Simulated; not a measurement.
**Twisted 1T-MgBr2 bilayer, 87.80° (78 atoms): cheaper and dearer calculations compared**

Aim: see how far forces, energy and gap of twisted 1T-MgBr2 bilayer, 87.80° (78 atoms) move when the settings change, and what each change costs. A setting counts as converged where the r.m.s. difference of forces stays under 1 % of the r.m.s. force.

Method: Kohn-Sham DFT, PBE+D4, PAW (set soft_2), plane waves.

Report form: the programs' logs are mostly left out.

## (1) The starting structure

The cell holds 78 atoms: 26 Mg and 52 Br. Cell: a = 13.773 Å, b = 13.773 Å, c = 21.120 Å, α = 90.0°, β = 90.0°, γ = 120.0°. It derives from MgBr2 (1T-MgBr2). 1T-MgBr2 (a = 3.82 Å) under 1T-MgBr2 (a = 3.82 Å), bilayer, commensurate cell of 13 unit cells a layer, twist 87.80 deg; facing planes 3.12 Å apart; 12 Å of vacuum; layers as built, displaced by a Gaussian of 0.01 Å. Regions: layer 1, 39 atoms (13 Mg and 26 Br); layer 2, 39 atoms (13 Mg and 26 Br). Vacuum lies along c.

Limits known from the start: Beside vacuum, support functions can miss their usual error bounds without a warning. Sampling is at Γ alone, for a cell whose shortest periodic width is 12 Å.

## (2) Plane-wave single point

This run is the reference for what follows, at a cutoff of 420 eV.

Contents of input.yaml:

```yaml
crystal:
  lattice:
    - [13.7732, 0.0, 0.0]
    - [-6.8866, 11.92794, 0.0]
    - [0.0, 0.0, 21.12]
  atoms:
    - { symbol: Mg, position: [0.999, 0.99877, 0.35479] }
    - { symbol: Br, position: [0.12816, 0.18045, 0.42566] }
    - { symbol: Br, position: [0.18103, 0.05229, 0.2841] }
    - { symbol: Mg, position: [0.07885, 0.30909, 0.35488] }
    - { symbol: Br, position: [0.20387, 0.48633, 0.42669] }
    - { symbol: Br, position: [0.25688, 0.35772, 0.28342] }
    - { symbol: Mg, position: [0.15255, 0.61528, 0.35441] }
    - { symbol: Br, position: [0.2826, 0.79528, 0.42649] }
[... 66 atom lines left out ...]
    - { symbol: Br, position: [0.38943, 0.90643, 0.57294] }
    - { symbol: Mg, position: [0.33721, 0.72593, 0.64487] }
    - { symbol: Br, position: [0.5176, 0.85505, 0.7154] }
    - { symbol: Br, position: [0.46666, 0.67664, 0.57376] }
kpoints:
  mp_grid: { grid: [1, 1, 1] }
hamiltonian:
  xc: pbe
  dispersion: d4
scf:
  occupations: { method: fixed }
output:
  forces: true
  populations: true
  dos:
    method: { smearing: { sigma: 0.08 } }
    de: 0.1
    projected:
      site_lists:
        Br: [Br]
        Mg: [Mg]
        layer_1: [0, 1, 2, 3, 4, 5, 6, 7, 8, 9, 10, 11, 12, 13, 14, 15, 16, 17, 18, 19, 20, 21, 22, 23, 24, 25, 26, 27, 28, 29, 30, 31, 32, 33, 34, 35, 36, 37, 38]
        layer_2: [39, 40, 41, 42, 43, 44, 45, 46, 47, 48, 49, 50, 51, 52, 53, 54, 55, 56, 57, 58, 59, 60, 61, 62, 63, 64, 65, 66, 67, 68, 69, 70, 71, 72, 73, 74, 75, 76, 77]
  eigenvalues: true
  write_density: true
  write_potential: true
  volumetric_format: npy
```

Run with:

```bash
$ dft run input.yaml --threads 8 --pin off --max-ram 15872MiB --backend cpu --events-out ev --progress --plain --runs-dir out
```

Elapsed: 25 s, on 8 threads of Intel Xeon Platinum 8375C at 2.90GHz (Ice Lake), shared host; peak memory 3.9 GiB; 3 min of CPU time.

The program notes that the exchange-correlation potential is rough where the density is thin.

The run gave:

| Quantity | Value |
| --- | --- |
| free energy | -194876.0703 eV |
| free energy per atom | -2498.4112 eV/atom |
| SCF cycles | 7 |
| r.m.s. force component | 0.1161 eV/Å |
| longest force | 0.6224 eV/Å |
| Fermi energy | -1.247 eV |
| gap (highest filled to lowest empty level) | 4.571 eV |
| potential in mid-vacuum, over the Fermi level | 7.158 eV |
| potential 4.5 Å over the upper face | 7.162 eV |
| potential 4.5 Å under the lower face | 7.153 eV |
| spilling of the projection | 0.007736 |

The r.m.s. force component of 0.12 eV/Å sets the scale for the differences below.

## (3) Functional r2SCAN+D4 (500 eV)

The meta-GGA r2SCAN uses the kinetic energy density as well as the density and its gradient. Besides, the parameters of the dispersion term change with the functional and the cutoff goes from 420 to 500 eV.

This step: Kohn-Sham DFT, r2SCAN+D4, PAW (set soft_2), plane waves.

input.yaml, as its differences from that of step 2:

```diff
@@ -10,3 +10,3 @@
 hamiltonian:
-  xc: pbe
+  xc: r2scan
   dispersion: d4
@@ -27,4 +27 @@
   eigenvalues: true
-  write_density: true
-  write_potential: true
-  volumetric_format: npy
```

Elapsed: 60 s, on 8 threads; peak memory 9.9 GiB; 7.3 min of CPU time.

Forces differ from the reference by 41 meV/Å r.m.s., 36 % of their size; the gap by +0.85 eV. It took 60 s and 8 cycles; the reference's time can't be set against it, since the two runs asked for unlike analyses.

## (4) Support functions low

With localised support functions most steps grow linearly with size, though the diagonalisation grows faster unless the density matrix is cut; this run measures error and cost at this size.

This step: Kohn-Sham DFT, PBE+D4, PAW (set soft_2), localised support functions (low).

input.yaml, as its differences from that of step 3:

```diff
@@ -10,3 +10,3 @@
 hamiltonian:
-  xc: r2scan
+  xc: pbe
   dispersion: d4
@@ -14,2 +14,5 @@
   occupations: { method: fixed }
+  eigensolver: { kind: { support_functions: { accuracy: low } } }
+  mixing: { beta: 0.2 }
+  max_iter: 150
 output:
```

It took 2.1 min on 8 threads; peak memory 5.5 GiB.

The program notes that the band table was not solved further than the SCF left it and it switched symmetry off.

Keys that differ from the reference: support_functions.accuracy = "low", scf.max_iter = 150 and scf.mixing.beta = 0.2.

Forces differ from the reference by 0.41 meV/Å r.m.s., 0.35 % of their size, within a tolerance of 1 %; the energy by -0.66 meV/atom. It took 2.1 min and 13 cycles; the reference's time can't be set against it, since the two runs asked for unlike analyses.

## (5) Support functions high

This step: Kohn-Sham DFT, PBE+D4, PAW (set soft_2), localised support functions (high).

input.yaml, as its differences from that of step 4:

```diff
@@ -14,3 +14,3 @@
   occupations: { method: fixed }
-  eigensolver: { kind: { support_functions: { accuracy: low } } }
+  eigensolver: { kind: { support_functions: { accuracy: high } } }
   mixing: { beta: 0.2 }
```

It took 7.4 min on 8 threads; peak memory 11 GiB; 58 min of CPU time.

Keys that differ from the reference: support_functions.accuracy = "high", scf.max_iter = 150 and scf.mixing.beta = 0.2.

Forces differ from the reference by 0.23 meV/Å r.m.s., 0.20 % of their size, well within a tolerance of 1 %; the energy by -0.67 meV/atom. It took 7.4 min and 24 cycles; the reference's time can't be set against it, since the two runs asked for unlike analyses.

## (6) Spin polarised

Spin is switched on, but no starting moments are typed.

This step: Kohn-Sham DFT, PBE+D4, PAW (set soft_2), plane waves.

input.yaml, the sections that differ from step 5:

```yaml
scf:
  occupations: { method: fixed }
  lower_state_search: "off"
output:
  forces: true
  populations: intrinsic
  dos:
    method: { smearing: { sigma: 0.1 } }
    de: 0.1
    projected:
      site_lists:
        Br: [Br]
        Mg: [Mg]
        layer_1: [0, 1, 2, 3, 4, 5, 6, 7, 8, 9, 10, 11, 12, 13, 14, 15, 16, 17, 18, 19, 20, 21, 22, 23, 24, 25, 26, 27, 28, 29, 30, 31, 32, 33, 34, 35, 36, 37, 38]
        layer_2: [39, 40, 41, 42, 43, 44, 45, 46, 47, 48, 49, 50, 51, 52, 53, 54, 55, 56, 57, 58, 59, 60, 61, 62, 63, 64, 65, 66, 67, 68, 69, 70, 71, 72, 73, 74, 75, 76, 77]
  eigenvalues: true
magnetization:
  spin_polarized: true
# crystal, kpoints, hamiltonian: as in step 5
```

Wall time 19 s (8 threads); peak memory 4.6 GiB.

The program notes that spin was on with no starting moments.

Keys that differ from the reference: magnetization.spin_polarized = true and scf.lower_state_search = "off".

Forces differ from the reference by 0.003 meV/Å r.m.s., 0.0027 % of their size. The run ended on the unpolarised solution; from a start without moments that doesn't show that none is preferred.

Numbers from this run:

* free energy: -194876.0703 eV
* free energy per atom: -2498.4112 eV/atom
* SCF cycles: 10
* r.m.s. force component: 0.1161 eV/Å
* longest force: 0.6224 eV/Å
* Fermi energy: -1.247 eV
* gap (highest filled to lowest empty level): 4.571 eV

Length of the force by element:

```tsv
element	coordination	atoms	mean length of the force (eV/Å)	spread	least	most
Br	all	52	0.189	0.136	0.0486	0.622
Mg	all	26	0.104	0.0371	0.0202	0.168
```

Intrinsic-atomic-orbital charges by element:

```tsv
element	coordination	atoms	mean charge (e)	spread	least	most
Br	all	52	-0.703	0.002	-0.707	-0.698
Mg	all	26	1.41	3.0e-4	1.41	1.41
```

By region:

```tsv
region	atoms	mean length of the force (eV/Å)	net charge (e)
layer 1	39	0.171	0
layer 2	39	0.151	0
```

Density of states as counts of states in windows of 1 eV (from the Fermi level), total and the larger projections:

```tsv
from (eV)	to (eV)	total up	total down	Br p	layer 1	layer 2	Br s
-14	-13	45.9	45.9	0.6	46.4	45.3	86.1
-13	-12	6.0	6.0	0.1	5.5	6.6	11.9
-12	-4	0.0	0.0	0.0	0.0	0.0	0.0
-4	-3	20.0	20.0	32.1	20.3	19.4	1.0
-3	-2	31.2	31.2	57.1	30.3	30.8	1.3
-2	-1	45.8	45.8	88.8	45.2	44.5	0.2
-1	0	57.8	57.8	114.2	56.7	57.7	0.1
0	1	1.2	1.2	2.4	1.2	1.2	0.0
1	4	0.0	0.0	0.0	0.0	0.0	0.0
4	5	1.0	1.0	0.3	1.0	0.9	0.4
```

With fixed occupations the program's Fermi level is the highest filled level; weight inside the gap is the broadening of levels at its edges.

The stored curve holds about 416 of the 624 electrons; the rest, give or take the few that broadening carries across the Fermi level, lie in deeper levels below its range.

The levels nearest the highest filled one (over half full), pooled over k-points and spins:

```tsv
level less the highest filled one (eV)	occupation
-0.105	1
-0.105	1
-0.0399	1
-0.0399	1
0	1
0	1
4.57	0
4.57	0
5.15	0
5.15	0
5.67	0
5.67	0
```

## (7) All settings compared

Each row is set against the plane-wave reference (Kohn-Sham DFT, PBE+D4, PAW (set soft_2), plane waves; r.m.s. force component 0.116 eV/Å). Energies are set beside the reference only for runs with its functional, potentials and electron count. Times are for 8 threads of Intel Xeon Platinum 8375C at 2.90GHz (Ice Lake), shared host. The reference's time includes grids, which some other runs skip.

```tsv
run	Δ force, r.m.s. (meV/Å)	share of r.m.s. force (%)	Δ energy (meV/atom)	Δ gap (eV)	cycles	time	host memory (GiB)
reference	-	-	-	-	7	25 s	3.9
functional r2SCAN+D4 (500 eV)	41.3	35.6	-	0.853	8	60 s	9.9
support functions low	0.406	0.350	-0.660	-5.0e-4	13	2.1 min	5.5
support functions high	0.232	0.200	-0.671	-5.0e-4	24	7.4 min	11
spin polarised §	0.003	0.0027	0	0	10	19 s	4.6
```

§ No starting moments were typed, so this run doesn't test for magnetism.

## (8) What the reference run shows

With the settings judged, the reference run is read for its physics.

Length of the force by element:

```tsv
element	coordination	atoms	mean length of the force (eV/Å)	spread	least	most
Br	all	52	0.189	0.136	0.0486	0.622
Mg	all	26	0.104	0.0371	0.0202	0.168
```

Löwdin charges by element (they lack the spilled electrons, 0.062 e an atom on average):

```tsv
element	coordination	atoms	mean charge (e)	spread	least	most
Br	all	52	-0.612	0.0021	-0.616	-0.605
Mg	all	26	1.41	3.0e-4	1.41	1.41
```

By region:

```tsv
region	atoms	mean length of the force (eV/Å)
layer 1	39	0.171
layer 2	39	0.151
```

Density of states as counts of states in windows of 1 eV (from the Fermi level), total and the larger projections:

```tsv
from (eV)	to (eV)	total	Br p	layer 1	layer 2	Br s
-18	-14	0.0	0.0	0.0	0.0	0.0
-14	-13	93.2	0.6	47.1	45.9	87.4
-13	-12	10.8	0.1	4.8	6.0	10.6
-12	-4	0.0	0.0	0.0	0.0	0.0
-4	-3	39.6	31.7	20.1	19.2	1.0
-3	-2	62.5	57.2	30.4	30.9	1.3
-2	-1	92.0	89.1	45.4	44.6	0.2
-1	0	115.8	114.3	56.7	57.9	0.1
0	1	2.2	2.1	1.1	1.1	0.0
1	4	0.0	0.0	0.0	0.0	0.0
4	5	2.0	0.3	0.9	0.9	0.4
```

The curve was stored every 0.10 eV, coarse against its broadening of 0.08 eV, so these counts are rough.

With fixed occupations the program's Fermi level is the highest filled level; weight inside the gap is the broadening of levels at its edges.

The stored curve holds about 416 of the 624 electrons; the rest, give or take the few that broadening carries across the Fermi level, lie in deeper levels below its range.

The levels nearest the highest filled one (over half full), pooled over k-points and spins:

```tsv
level less the highest filled one (eV)	occupation
-0.178	2
-0.171	2
-0.117	2
-0.105	2
-0.0399	2
0	2
4.57	0
5.15	0
5.67	0
5.71	0
5.71	0
5.79	0
```

Planar average of the electrostatic potential energy along the normal, with the Fermi level as zero, after a running mean with a triangular window 4 Å wide at its base:

```tsv
height (Å)	potential energy (eV)
0.0	7.16
0.6	7.16
1.2	7.15
1.8	7.15
2.3	7.14
2.9	7.11
3.7	6.73
4.3	5.44
4.8	3.14
5.4	0.30
6.0	-2.26
6.6	-3.38
7.2	-3.84
7.8	-3.85
8.4	-3.39
8.9	-2.40
9.5	-0.11
10.1	1.90
10.9	2.16
11.4	0.50
12.0	-1.94
12.6	-3.26
13.2	-3.75
13.8	-3.89
14.4	-3.47
15.0	-2.64
15.5	-0.40
16.1	2.49
16.7	4.96
17.3	6.53
18.0	7.10
18.6	7.16
19.2	7.16
19.8	7.16
20.4	7.16
21.0	7.16
```

Electrostatic potential energy in the ca plane at fractional y = 0.087, with atoms of Br and Mg within 0.2 Å of it. With pseudopotentials it is smooth inside the atoms' cores, unlike the true potential.

Ten even steps from '0' (-49 eV) to '9' (6 eV), each cell a mean:
```
99999999999999743689999999999996325899999999
99999999999998400179999999999999988877889999
99999999999999732589999999999999998521378999
99999999999999998888788999999999998510378999
99999999999999999862137899999999998876789999
99999999999999999850006899999999999999998899
99999999999999999875468899999999999999987778
99999999999999999998888888999999999988888789
99999999999999999999998534899999998876788999
99999999999999999999998645899999998754688999
99999999999999999988888888999999998876789999
99999999999999999887778999999999999988887679
99999999999999999987788999999999999999840004
99999999999999999999888888999999999999830003
99999999999999999999996201599999999999974347
99999999999999999999983000289998878999999999
99999999999999999999997323699986114899999999
99999999999999877899999989999996215899999999
99999999999998500279999999999999888999999899
99999999999998400169999999999999999999988789
99999999999999866789999999999999999988888889
99999999999999999998889889999999888888999999
99999999999999999988888889999985113799999999
99999999999999999988889999999982000689999999
```
Columns run along c (16.0 Å, from fractional 0.01 to 0.77 of the cell; values clipped at the 3rd and 97th percentile), rows up along a (13.8 Å). Atoms in or near the plane, at fractional coordinates: Br at (0.43, 0.36), Mg at (0.36, 0.77), Br at (0.72, 0.44).

[end of part 1 of 2]

[Logs are printed without paths, hosts, clocks, repeated set-up lines and the standing remarks that a program may print on its own settings, such as how far it seeks lower states.]

[Hosts, paths, dates, database ids (printed as entryN), source tags and the programs' standing remarks are cut or masked in the printed files.]
